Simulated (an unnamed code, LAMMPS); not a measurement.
# What went wrong? glassy 63P2O5-33Na2O-4TiO2 (mol %) (149 atoms)

Program: the unnamed code. The cell: 34 P, 18 Na, 1 Ti and 96 O.

The input, input.yaml:

```yaml
crystal:
  lattice:
    - [12.56663, 0.0, 0.0]
    - [0.0, 12.56663, 0.0]
    - [0.0, 0.0, 12.56663]
  atoms:
    - { symbol: P, position: [0.91162, 0.50819, 0.16421] }
    - { symbol: P, position: [0.55283, 0.48002, 0.85618] }
    - { symbol: P, position: [0.27531, 0.95081, 0.09456] }
    - { symbol: P, position: [0.31132, 0.36774, 0.11338] }
    - { symbol: P, position: [0.18178, 0.42567, 0.48922] }
    - { symbol: P, position: [0.32993, 0.62058, 0.52427] }
    - { symbol: P, position: [0.79378, 0.62714, 0.34924] }
    - { symbol: P, position: [0.7499, 0.00777, 0.60512] }
    - { symbol: P, position: [0.30777, 0.68135, 0.28673] }
    - { symbol: P, position: [0.16676, 0.51779, 0.8596] }
    - { symbol: P, position: [0.28477, 0.16595, 0.97988] }
    - { symbol: P, position: [0.43283, 0.06761, 0.35004] }
    - { symbol: P, position: [0.8435, 0.302, 0.31044] }
    - { symbol: P, position: [0.24569, 0.21267, 0.39856] }
    - { symbol: P, position: [0.05432, 0.89762, 0.02009] }
    - { symbol: P, position: [0.60401, 0.83084, 0.51183] }
    - { symbol: P, position: [0.5791, 0.88261, 0.85596] }
    - { symbol: P, position: [0.50134, 0.49734, 0.29503] }
    [... 125 atom lines left out ...]
    - { symbol: O, position: [0.52712, 0.18462, 0.73387] }
    - { symbol: O, position: [0.19679, 0.15184, 0.48901] }
    - { symbol: O, position: [0.25505, 0.95149, 0.21419] }
    - { symbol: O, position: [0.42307, 0.22151, 0.58042] }
    - { symbol: O, position: [0.69266, 0.20345, 0.84865] }
    - { symbol: O, position: [0.6464, 0.51256, 0.78889] }
kpoints:
  mp_grid: { grid: [1, 1, 1] }
hamiltonian:
  xc: pbe
scf:
  occupations: { method: gaussian, width: 0.05 }
  max_iter: 1
output:
  forces: true
```

On the command line:

```
$ dft run input.yaml --threads 8 --pin off --max-ram 15872MiB --backend cpu --events-out ev --progress --plain --runs-dir out
```

Numbers of over 12 decimals in the logs are rounded to 6 here.

What it wrote:

```text
Engine: dft, x86_64-unknown-linux-gnu
Pseudopotentials: kind: paw
Pseudopotential: P, paw, valence charge 5, recommended cutoff 420 eV (normal), P.paw
Pseudopotential: Na, paw, valence charge 9, recommended cutoff 420 eV (normal), Na.paw
Pseudopotential: Ti, paw, valence charge 12, recommended cutoff 420 eV (normal), Ti.paw
Pseudopotential: O, paw, valence charge 6, recommended cutoff 420 eV (normal), O.paw
[... 5 lines on functional and potentials left out ...]
Crystal: 149 atoms, lattice volume = 1984.525 Å³
Basis set: ecut = 420 eV, 38641 PW (Γ), exchange–correlation on 180×180×180 points (8 copies of the dense FFT grid, shifted against one another)
Bands: 609, of which v1, the nominal top of the filled ones, is band 460 counted from 1 (459 counted from 0)
Symmetry: 1 space group operations
Space group: P1 (ITA 1), of the structure as read, at distance tolerance 1.3e-4 Å
k-points: 1
[... 9 lines on functional and potentials left out ...]
Initial density: superposition of atomic densities (neutral atoms: chi_scale 0, normalization atom), corrected by the library's trained network
Initial wavefunctions: pseudopotential atomic-orbital guess
Functional: x = pbe(κ = 0.804, μ = 0.219515), c = pbe(β = 0.066725)
SCF iter   1: F=—  HF=-109469.073348 eV  |F-HF|=—  |Δ(HF+E_count)|=         —  Δρ=5.51e-3  dr2=1.03e0  ethr=1.77e-3  ⟨swp⟩=1.0  Hψ=3544  notcnv=0
preconditioner: auto → Resta (q_TF=auto, 2.400 Å⁻¹)  ε∞=2.9  [insulator: Δε(μ)=1.077 eV  Ē_g=17.915 eV  σ=0.050 eV  W_gap=1.00  n_scr=460 (ndim 8)  ℏωp=24.7 eV  f_vac=0.183  D(μ)=0.00/eV (n_scr^D=0)  ε∞_Penn≈2.9]
Error: did not converge after 1 iterations: dr2 = 1.03e0 (threshold 1.00e-6), under the density mixer `msr1`, which `scf.mixing.algorithm: auto` chose by the deck's other keys (type `scf.mixing.algorithm: msr1` to keep it); raise `scf.max_iter`, [...]
```

Elapsed: 2.4 s, on 8 threads of AMD EPYC 9R45, shared host; peak memory 3.2 GiB.

Q: Name the fault and the fix.

Too few SCF iterations: scf.max_iter = 1.

The fix is to allow more cycles.

The run ended unconverged.

[Logs are printed without paths, hosts, clocks, repeated set-up lines and the standing remarks that a program may print on its own settings, such as how far it seeks lower states.]

[Hosts, paths, dates, database ids (printed as entryN), source tags and the programs' standing remarks are cut or masked in the printed files.]
